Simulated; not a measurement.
# 1T-CaI2 monolayer in a perpendicular field, part 2 of 3

What dipole does a perpendicular field induce in the 1T-CaI2 monolayer, and does the gap follow? A positive field points along +c.

Plane-wave DFT, r2SCAN-D4, built-in PAW (the session's first sound run).

So far, gap on the k-mesh (eV): step 2 (relaxation) 4.37.

**3. Single point, field 0**

A sawtooth potential applies the field, turning back in the middle of the vacuum. With the dipole correction the typed value is the field outside the slab. The induced dipole is small, so the SCF threshold is tight.

The cell differs from the one that the last finished run ended in (c 37.424 → 21.537 Å).

Contents of input.yaml:

```yaml
crystal:
  lattice:
    - [4.4933999012, 0.0, 0.0]
    - [-2.2466999506, 3.8913984638, 0.0]
    - [0.0, 0.0, 21.5367168381]
  atoms:
    - { symbol: I, position: [0.6666666667, 0.3333333333, 0.4178909937] }
    - { symbol: Ca, position: [0.0, 0.0, 0.5] }
    - { symbol: I, position: [0.3333333333, 0.6666666667, 0.5821090063] }
kpoints:
  mp_grid: { grid: [12, 12, 1] }
  band_path:
    path: [[0, 0, 0], [0.5, 0, 0], [0.33333333, 0.33333333, 0], [0, 0, 0]]
    npoints: 16
hamiltonian:
  xc: r2scan
  dispersion: d4
scf:
  occupations: { method: fermi_dirac, width: 0.02585 }
  convergence: { dr2_threshold: 1.0e-10 }
efield:
  axis: 3
  dipole_correction: true
  ramp_position: 0.97
  ramp_width: 0.06
  amplitude: 0
output:
  dos: { projected: true, e_range: [-6, 5] }
  bader: true
  write_potential: true
  write_density: true
  volumetric_format: npy
  elf: true
```

Launch:

```
$ dft run input.yaml --threads 4 --pin off --max-ram 6144MiB --backend cpu --events-out ev --progress --plain --runs-dir out
```

Numbers of over 12 decimals in the logs are rounded to 6 here.

The log of the run:

```text
[...]
Crystal: 3 atoms, lattice volume = 376.583 Å³
Basis set: ecut = 500 eV, 9541 PW (Γ), exchange–correlation on 144×144×640 points (64 copies of the dense FFT grid, shifted against one another)
Bands: 27, of which v1, the nominal top of the filled ones, is band 22 counted from 1 (21 counted from 0)
Symmetry: 6 space group operations
k-points: 19 of 144 (time reversal used)
[...]
SCF iter   1: F=—  HF=-16883.436636 eV  |F-HF|=—  |Δ(HF+E_count)|=         —  Δρ=1.99e-3  dr2=3.00e-2  dr2_τ=3.52e-3  ethr=1.77e-3  p=0.000 e·Å  D=2.88e-14 V/Å  ΔV_dip=-0.00 eV  dr2_dipole=4.04e-9  V_vac-E_F(+/−)=4.77/4.77 eV  ⟨swp⟩=15.5  Hψ=4098  notcnv=0
efield: sawtooth ramp at fractional position 0.9700 (set: `efield.ramp_position`, or a place that a band, a saddle search or an elastic batch's reference lends), width 0.0600; the density the first Hamiltonian is built on has a dipole p = 0.000 e·Å; the dipole correction subtracts the counter field D = 2.88e-14 V/Å, which shifts the + side's vacuum level by -0.00 eV against the − side's; the planar-averaged density in the ramp window peaks in size at 3.9e-6 e/Å³
[...]
SCF iter   2: F=—  HF=-16883.472638 eV  |F-HF|=—  |Δ(HF+E_count)|=   3.60e-2  Δρ=9.32e-4  dr2=5.34e-3  dr2_τ=2.79e-4  ethr=6.83e-5  p=-0.000 e·Å  D=-1.88e-5 V/Å  ΔV_dip=0.00 eV  dr2_dipole=6.87e-9  V_vac-E_F(+/−)=4.91/4.90 eV  ⟨swp⟩=4.1  Hψ=1105  notcnv=0  defer=19
[...]
SCF iter  10: F=-16883.472192 eV  HF=-16883.472192 eV  |F-HF|=9.46e-11  |Δ(HF+E_count)|=  3.09e-10  Δρ=3.26e-8  dr2=5.03e-12  dr2_τ=1.85e-13  ethr=1.00e-12  p=-0.000 e·Å  D=-1.50e-7 V/Å  ΔV_dip=0.00 eV  dr2_dipole=3.19e-13  V_vac-E_F(+/−)=4.86/4.86 eV  ⟨swp⟩=10.8  Hψ=1755  notcnv=0
SCF 1 converged in 10 iterations: F = -16883.472192 eV  dr2 = 5.03e-12
[...]
NSCF: frozen V_eff on 49 k-points
efield: sawtooth ramp at fractional position 0.9700 (kept from the solve that this one continues, or follows in the run), width 0.0600; the density the first Hamiltonian is built on has a dipole p = -0.000 e·Å; the dipole correction subtracts the counter field D = -1.50e-7 V/Å, which shifts the + side's vacuum level by +0.00 eV against the − side's; the planar-averaged density in the ramp window peaks in size at 3.0e-6 e/Å³
[...]
SCF converged after 10 iterations
Free energy (F): -16883.472192 eV
[...]
Internal energy: -16883.472192 eV  (E = F + TS)
E sigma→0 (E₀):  -16883.472192 eV
Fermi energy:    -1.433074 eV
Dipole field:    D = 0.000000 V/Å  (p = 0.000001 e·Å, saw-weighted, corrected)
Work function:   Φ+ = 4.8606 eV   Φ− = 4.8606 eV
Levels:          The Fermi level and band energies are counted from a zero that moves with the ramp; work functions are not
[...]
--- Band table (eV; the first three rows and the last of 19) ---
  k-point 0: bands = [... 18 lower, -4.2568, -3.9752, -3.6150, -3.6150, 1.5681, 1.5681, 1.5779, 2.1286, ... 1 higher]
  k-point 1: bands = [... 18 lower, -4.2650, -3.8925, -3.7882, -3.6603, 1.4855, 1.6446, 1.7146, 2.2394, ... 1 higher]
  k-point 2: bands = [... 18 lower, -4.2864, -4.1881, -3.8429, -3.7790, 1.3058, 1.8447, 1.9228, 2.3443, ... 1 higher]
  k-point 18: bands = [... 18 lower, -5.2355, -4.6797, -4.3213, -4.3213, 1.8799, 2.0565, 2.0565, 2.9955, ... 1 higher]
--- Bader charges: 3 sites ---
  site symbol  charge [e]  shift [e]
     0      I     -0.7636     0.0001
     1     Ca      1.5273     0.0001
     2      I     -0.7636     0.0001
  estimated error of the sums over rays = 2.9e-4 e
```

The job ended after 18 s (4 threads of Intel Xeon Platinum 8488C (Sapphire Rapids), shared host; peak memory 1.5 GiB; 68 s of CPU time).

Numbers from this step:

| Property | Result |
| --- | --- |
| dipole along the normal | 8.39e-7 e·Å |
| gap along the path | 4.373 eV |
| smallest direct gap along the path | 4.936 eV |
| ionisation energy, upper face | 7.043 eV |
| electron affinity, upper face | 2.670 eV |
| gap, the smaller of path and mesh | 4.373 eV |

Running mean over a fixed 2.6 Å (it still follows the layers) of the planar mean; the ramp of the sawtooth is left out. Table of electron's electrostatic potential energy less the Fermi level by z:

```tsv
z (Å)	electron's electrostatic potential energy less the Fermi level (eV)
3.0	4.86
3.5	4.86
4.0	4.86
4.5	4.86
5.0	4.86
5.5	4.85
6.0	4.83
6.5	4.71
7.0	4.18
7.5	3.11
8.0	1.96
8.5	0.593
9.0	-0.765
9.5	-2.31
10.0	-3.26
10.5	-3.58
11.0	-3.59
11.5	-3.30
12.0	-2.41
12.5	-0.875
13.0	0.494
13.5	1.87
14.0	3.03
14.5	4.10
15.0	4.69
15.5	4.82
16.0	4.85
16.5	4.86
17.0	4.86
17.5	4.86
18.0	4.86
18.5	4.86
```

The density of states has structure finer than the step of the table below, so its rows give means over 0.25 eV, whole bins alone (the curve runs from -6 to 3.54 eV). Peaks (eV: height): -4.100: 10.7, -3.960: 15.9, -3.850: 8.42, -3.220: 10.9, -2.910: 15.3, -2.830: 19.1, 3.460: 6.67.

The density of states by energy, zero at the Fermi level of the run, which the smearing sets inside the gap; means over each step:

```tsv
energy (eV)	density of states (states/eV a cell)
-4.75	0
-4.50	0.128
-4.25	3.05
-4.00	7.39
-3.75	3.97
-3.50	1.98
-3.25	5.30
-3.00	10.9
-2.75	8.68
-2.50	5.57
-2.25	1.38
-2.00	0
-1.75	0
-1.50	0
-1.25	0
-1.00	0
-0.75	0
-0.50	0
-0.25	0
0.00	0
0.25	0
0.50	0
0.75	0
1.00	0
1.25	0
1.50	0
1.75	0
2.00	0
2.25	1.21
2.50	2.12
2.75	3.02
3.00	2.49
3.25	3.29
```

Projected DOS per atom over height of the atomic layer and energy from the Fermi level. Layers: I Ca I from below.

Ten even steps from '0' (0.00 states/eV) to '9' (4.31 states/eV), each cell a mean:
```
000
000
000
000
000
000
000
000
000
000
000
000
000
303
909
707
303
515
000
000
000
000
```
Columns: height of the atomic layer (Å) from 9 to 12.5; rows upwards: energy from the Fermi level (eV) from -5.96 to 3.49.

Electronic bands along the path, in eV, zero at the Fermi level of the run, which the smearing sets inside the gap:

```tsv
point	band 19	band 20	band 21	band 22	band 23	band 24	band 25	band 26
Γ	-2.82	-2.54	-2.18	-2.18	3.00	3.00	3.01	3.56
halfway	-3.13	-2.88	-2.50	-2.46	2.53	3.53	3.53	3.92
M	-2.95	-2.90	-2.86	-2.85	2.19	3.89	4.01	4.41
halfway	-3.29	-3.04	-2.94	-2.84	2.63	3.76	3.79	4.31
K	-3.80	-3.25	-2.89	-2.89	3.31	3.49	3.49	4.43
halfway	-3.22	-3.00	-2.66	-2.49	2.88	3.02	3.88	3.97
Γ	-2.82	-2.54	-2.18	-2.18	3.00	3.00	3.01	3.56
```

Valence density in the ca plane at fractional y = 0.000, with atoms of Ca within 0.2 Å of it. It is the smooth field of the valence electrons, not physical close to the nuclei.

Ten steps, logarithmic in the rise over the least value, from '0' (0.0 e/Å³) to '9' (6.1 e/Å³), each cell a mean:
```
00000000000000000000014899841000000000000000
00000000000000000000113577631100000000000000
00000000000000000011112233321111000000000000
00000000000000000112222111122222100000000000
00000000000000000123332111123332110000000000
00000000000000001223332111123332210000000000
00000000000000001123332111123332110000000000
00000000000000000122322111122222100000000000
00000000000000000112222222222221100000000000
00000000000000000001112455421110000000000000
00000000000000000000014788741000000000000000
00000000000000000000015899851000000000000000
```
Columns run along c (16.0 Å, from fractional 0.09 to 0.83 of the cell), rows up along a (4.5 Å). Atoms in or near the plane, at fractional coordinates: Ca at (0.50, 0.00).

ELF in the ca plane at fractional y = 0.000, with atoms of Ca within 0.2 Å of it. It is the smooth field of the valence electrons, not physical close to the nuclei.

Values, 7 rows by 16 columns, each cell a mean:
```
0.00 0.00 0.00 0.00 0.00 0.00 0.03 0.05 0.66 0.77 0.08 0.04 0.01 0.00 0.00 0.00
0.00 0.00 0.00 0.00 0.00 0.06 0.32 0.42 0.20 0.24 0.36 0.38 0.10 0.01 0.00 0.00
0.00 0.00 0.00 0.00 0.02 0.24 0.65 0.75 0.34 0.22 0.73 0.70 0.33 0.03 0.00 0.00
0.00 0.00 0.00 0.00 0.03 0.31 0.71 0.76 0.44 0.31 0.75 0.74 0.42 0.05 0.00 0.00
0.00 0.00 0.00 0.00 0.01 0.19 0.59 0.70 0.25 0.15 0.67 0.64 0.27 0.02 0.00 0.00
0.00 0.00 0.00 0.00 0.00 0.03 0.19 0.26 0.32 0.43 0.21 0.24 0.05 0.00 0.00 0.00
0.00 0.00 0.00 0.00 0.00 0.00 0.02 0.03 0.72 0.80 0.10 0.02 0.00 0.00 0.00 0.00
```
Columns run along c (16.0 Å, from fractional 0.09 to 0.83 of the cell), rows up along a (4.5 Å). Atoms in or near the plane, at fractional coordinates: Ca at (0.50, 0.00).

Electrostatic potential energy in the ca plane at fractional y = 0.000, with atoms of Ca within 0.2 Å of it. With pseudopotentials it is smooth inside the atoms' cores, unlike the true potential.

Ten even steps from '0' (-24 eV) to '9' (3 eV), each cell a mean:
```
99999999999999999999873000026899999999999999
99999999999999999999875100157899999999999999
99999999999999999999887644578899999999999999
99999999999999999999888877788889999999999999
99999999999999999988888888888888999999999999
99999999999999999988788999988778999999999999
99999999999999999988888999988888999999999999
99999999999999999998888888888889999999999999
99999999999999999999888766778899999999999999
99999999999999999999886411368899999999999999
99999999999999999999874000047899999999999999
99999999999999999999862000026899999999999999
```
Columns run along c (16.0 Å, from fractional 0.09 to 0.83 of the cell; values clipped at the 3rd and 97th percentile), rows up along a (4.5 Å). Atoms in or near the plane, at fractional coordinates: Ca at (0.50, 0.00).

The gap is 4.37 eV, with the valence edge 7.04 eV and the conduction edge 2.67 eV under the upper vacuum level. Spin-orbit coupling, left out in this run, matters for the bands of elements this heavy.

**4. Single point, field 0.1 V/Å**

input.yaml: that of step 3 with these lines changed.

```diff
@@ -25,6 +25,4 @@
   ramp_width: 0.06
-  amplitude: 0
+  amplitude: 0.1
 output:
-  dos: { projected: true, e_range: [-6, 5] }
-  bader: true
   write_potential: true
@@ -32,2 +30 @@
   volumetric_format: npy
-  elf: true
```

The log of the run:

```text
[...]
Crystal: 3 atoms, lattice volume = 376.583 Å³
Basis set: ecut = 500 eV, 9541 PW (Γ), exchange–correlation on 144×144×640 points (64 copies of the dense FFT grid, shifted against one another)
Bands: 27, of which v1, the nominal top of the filled ones, is band 22 counted from 1 (21 counted from 0)
Symmetry: 6 space group operations
k-points: 19 of 144 (time reversal used)
[...]
k-point 0: bands = [... 18 lower, -4.2592, -3.9748, -3.6135, -3.6135, 1.5677, 1.5677, 1.5764, 2.1159, ... 1 higher]
  k-point 1: bands = [... 18 lower, -4.2675, -3.8932, -3.7858, -3.6586, 1.4849, 1.6441, 1.7137, 2.2217, ... 1 higher]
  k-point 2: bands = [... 18 lower, -4.2894, -4.1861, -3.8424, -3.7770, 1.3053, 1.8443, 1.9217, 2.3364, ... 1 higher]
  k-point 18: bands = [... 18 lower, -5.2129, -4.6782, -4.3485, -4.2932, 1.8793, 2.0556, 2.0565, 2.9825, ... 1 higher]
[key lines of the parts left out:]
SCF converged after 10 iterations
Free energy (F): -16883.474611 eV
Fermi energy:    -1.432577 eV
Dipole field:    D = 0.023252 V/Å  (p = 0.048390 e·Å, saw-weighted, corrected)
```

Wall time 14 s (4 threads); peak memory 1.4 GiB.

The dipole is 0.0484 e·Å, and the gap 4.370 eV.

**5. Single point, field -0.1 V/Å**

input.yaml: that of step 4 with these lines changed.

```diff
@@ -25,3 +25,3 @@
   ramp_width: 0.06
-  amplitude: 0.1
+  amplitude: -0.1
 output:
```

The log of the run:

```text
[...]
Crystal: 3 atoms, lattice volume = 376.583 Å³
Basis set: ecut = 500 eV, 9541 PW (Γ), exchange–correlation on 144×144×640 points (64 copies of the dense FFT grid, shifted against one another)
Bands: 27, of which v1, the nominal top of the filled ones, is band 22 counted from 1 (21 counted from 0)
Symmetry: 6 space group operations
k-points: 19 of 144 (time reversal used)
[...]
k-point 0: bands = [... 18 lower, -4.2592, -3.9748, -3.6135, -3.6135, 1.5677, 1.5677, 1.5764, 2.1159, ... 1 higher]
  k-point 1: bands = [... 18 lower, -4.2675, -3.8932, -3.7858, -3.6586, 1.4849, 1.6441, 1.7137, 2.2217, ... 1 higher]
  k-point 2: bands = [... 18 lower, -4.2894, -4.1861, -3.8424, -3.7770, 1.3053, 1.8443, 1.9217, 2.3364, ... 1 higher]
  k-point 18: bands = [... 18 lower, -5.2129, -4.6782, -4.3485, -4.2932, 1.8793, 2.0556, 2.0565, 2.9825, ... 1 higher]
[key lines of the parts left out:]
SCF converged after 10 iterations
Free energy (F): -16883.474611 eV
Fermi energy:    -1.432577 eV
Dipole field:    D = -0.023252 V/Å  (p = -0.048390 e·Å, saw-weighted, corrected)
```

Wall time 14 s (4 threads); peak memory 1.4 GiB; 53 s of CPU time.

The dipole is -0.0484 e·Å, and the gap 4.370 eV.

**6. Atoms held, field 0.2 V/Å**

input.yaml: that of step 5 with these lines changed.

```diff
@@ -25,3 +25,3 @@
   ramp_width: 0.06
-  amplitude: -0.1
+  amplitude: 0.2
 output:
```

The log of the run:

```text
[...]
Crystal: 3 atoms, lattice volume = 376.583 Å³
Basis set: ecut = 500 eV, 9541 PW (Γ), exchange–correlation on 144×144×640 points (64 copies of the dense FFT grid, shifted against one another)
Bands: 27, of which v1, the nominal top of the filled ones, is band 22 counted from 1 (21 counted from 0)
Symmetry: 6 space group operations
k-points: 19 of 144 (time reversal used)
[...]
k-point 0: bands = [... 18 lower, -4.2664, -3.9733, -3.6091, -3.6091, 1.5665, 1.5665, 1.5720, 2.0719, ... 1 higher]
  k-point 1: bands = [... 18 lower, -4.2751, -3.8948, -3.7790, -3.6538, 1.4832, 1.6429, 1.7111, 2.1653, ... 1 higher]
  k-point 2: bands = [... 18 lower, -4.2981, -4.1805, -3.8409, -3.7710, 1.3035, 1.8432, 1.9181, 2.3087, ... 1 higher]
  k-point 18: bands = [... 18 lower, -5.1933, -4.6736, -4.3746, -4.2646, 1.8776, 2.0538, 2.0555, 2.9677, ... 1 higher]
[key lines of the parts left out:]
SCF converged after 10 iterations
Free energy (F): -16883.481870 eV
Fermi energy:    -1.431120 eV
Dipole field:    D = 0.046510 V/Å  (p = 0.096794 e·Å, saw-weighted, corrected)
```

It took 14 s on 4 threads; peak memory 1.4 GiB.

The dipole is 0.0968 e·Å, and the gap 4.364 eV.

**7. Single point, field -0.2 V/Å**

input.yaml: that of step 6 with these lines changed.

```diff
@@ -25,3 +25,3 @@
   ramp_width: 0.06
-  amplitude: 0.2
+  amplitude: -0.2
 output:
```

The log of the run:

```text
[...]
Crystal: 3 atoms, lattice volume = 376.583 Å³
Basis set: ecut = 500 eV, 9541 PW (Γ), exchange–correlation on 144×144×640 points (64 copies of the dense FFT grid, shifted against one another)
Bands: 27, of which v1, the nominal top of the filled ones, is band 22 counted from 1 (21 counted from 0)
Symmetry: 6 space group operations
k-points: 19 of 144 (time reversal used)
[...]
k-point 0: bands = [... 18 lower, -4.2664, -3.9733, -3.6091, -3.6091, 1.5665, 1.5665, 1.5720, 2.0719, ... 1 higher]
  k-point 1: bands = [... 18 lower, -4.2751, -3.8948, -3.7790, -3.6538, 1.4832, 1.6429, 1.7111, 2.1653, ... 1 higher]
  k-point 2: bands = [... 18 lower, -4.2981, -4.1805, -3.8409, -3.7710, 1.3035, 1.8432, 1.9181, 2.3087, ... 1 higher]
  k-point 18: bands = [... 18 lower, -5.1933, -4.6736, -4.3746, -4.2646, 1.8776, 2.0538, 2.0555, 2.9677, ... 1 higher]
[key lines of the parts left out:]
SCF converged after 10 iterations
Free energy (F): -16883.481870 eV
Fermi energy:    -1.431121 eV
Dipole field:    D = -0.046510 V/Å  (p = -0.096794 e·Å, saw-weighted, corrected)
```

It took 15 s on 4 threads; peak memory 1.4 GiB; 57 s of CPU time.

The dipole is -0.0968 e·Å, and the gap 4.364 eV.

**8. Atoms held, field 0.35 V/Å**

input.yaml: that of step 7 with these lines changed.

```diff
@@ -25,4 +25,6 @@
   ramp_width: 0.06
-  amplitude: -0.2
+  amplitude: 0.35
 output:
+  dos: { projected: true, e_range: [-6, 5] }
+  bader: true
   write_potential: true
@@ -30 +32,2 @@
   volumetric_format: npy
+  elf: true
```

The log of the run:

```text
[...]
Crystal: 3 atoms, lattice volume = 376.583 Å³
Basis set: ecut = 500 eV, 9541 PW (Γ), exchange–correlation on 144×144×640 points (64 copies of the dense FFT grid, shifted against one another)
Bands: 27, of which v1, the nominal top of the filled ones, is band 22 counted from 1 (21 counted from 0)
Symmetry: 6 space group operations
k-points: 19 of 144 (time reversal used)
[...]
k-point 2: bands = [... 18 lower, -4.3211, -4.1658, -3.8367, -3.7554, 1.2985, 1.8399, 1.9008, 2.1447, ... 1 higher]
  k-point 18: bands = [... 18 lower, -5.1704, -4.6616, -4.4109, -4.2212, 1.8727, 2.0493, 2.0523, 2.9417, ... 1 higher]
--- Bader charges: 3 sites ---
  site symbol  charge [e]  shift [e]
     0      I     -0.7759     0.0001
     1     Ca      1.5270     0.0001
     2      I     -0.7511     0.0001
  estimated error of the sums over rays = 2.8e-4 e
[key lines of the parts left out:]
SCF converged after 10 iterations
Free energy (F): -16883.501838 eV
Fermi energy:    -1.427416 eV
Dipole field:    D = 0.081425 V/Å  (p = 0.169455 e·Å, saw-weighted, corrected)
```

The job ended after 19 s (4 threads; peak memory 1.5 GiB; 72 s of CPU time).

The dipole is 0.169 e·Å, and the gap 4.348 eV.

[end of part 2 of 3]

[Logs are printed without paths, hosts, clocks, repeated set-up lines and the standing remarks that a program may print on its own settings, such as how far it seeks lower states.]

[Hosts, paths, dates, database ids (printed as entryN), source tags and the programs' standing remarks are cut or masked in the printed files.]

[Maps of the electrostatic potential energy from the program leave out the sawtooth potential of an applied field or a dipole correction, so their vacuum need not be flat; planar profiles and work functions include it.]

[The density of states shown here was stored with 400 of the rows of the run's finer table, so its peaks can read low, often by over a quarter, or be missed, and its means over a window can be off by a tenth or more.]
